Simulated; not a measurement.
```
MgAl4 (built on the sites of a database entry of SrGa4): phonons and vibrational
1.0
    -2.03108    2.03108    5.83585
     2.03108   -2.03108    5.83585
     2.03108    2.03108   -5.83585
Mg Al
1 4
Direct
  0.00000 0.00000 0.00000
  0.39373 0.39373 0.00000
  0.60627 0.60627 0.00000
  0.75000 0.25000 0.50000
  0.25000 0.75000 0.50000
# method: DFT PBE+D4, scalar-relativistic, plane waves, PAW
# program: unnamed code
# settings of one run: cutoff 420 eV, 12×12×12 k-mesh, 2×2×2 q-mesh, Methfessel-Paxton occupations, smearing width 0.2 eV
# cost: 4 runs, 4.5 min in all on 8 threads of Intel Xeon Platinum 8375C at 2.90GHz (Ice Lake), shared host (the runs of this entry)
# notes: The structure was built from a prototype and need not be the compound’s stable phase. The program’s warnings: phonon interpolation lacks quadrupole term and vibrations at or below zero. With no gap, or one that is small against the smearing, the frequencies hang on the k mesh and the smearing, most of all near Kohn anomalies. In the phonons the program treats the change of the C6 weights of the dispersion term with coordination only in part. The starting cell was built on a prototype and not taken from a measurement, so the phase need not exist. The q mesh stands for a supercell only 8.1 Å across, so branches between the solved wavevectors are rough. [rest of the remark cut]
# space group after relaxation (within 0.01 Å): I4/mmm
# volume per atom: 19.3 Å³
# electronic character: no gap on this mesh
# highest optical mode at the zone centre (no LO-TO term): 430 cm⁻¹
# lowest optical zone-centre mode: 104 cm⁻¹
# lowest mode on the q mesh (acoustic modes at Γ apart): -79.5 cm⁻¹
# highest frequency on the path or at a solved wavevector: 432 cm⁻¹
# imaginary modes on the 2×2×2 q mesh: yes
```

[Logs are printed without paths, hosts, clocks, repeated set-up lines and the standing remarks that a program may print on its own settings, such as how far it seeks lower states.]

[Hosts, paths, dates, database ids (printed as entryN), source tags and the programs' standing remarks are cut or masked in the printed files.]
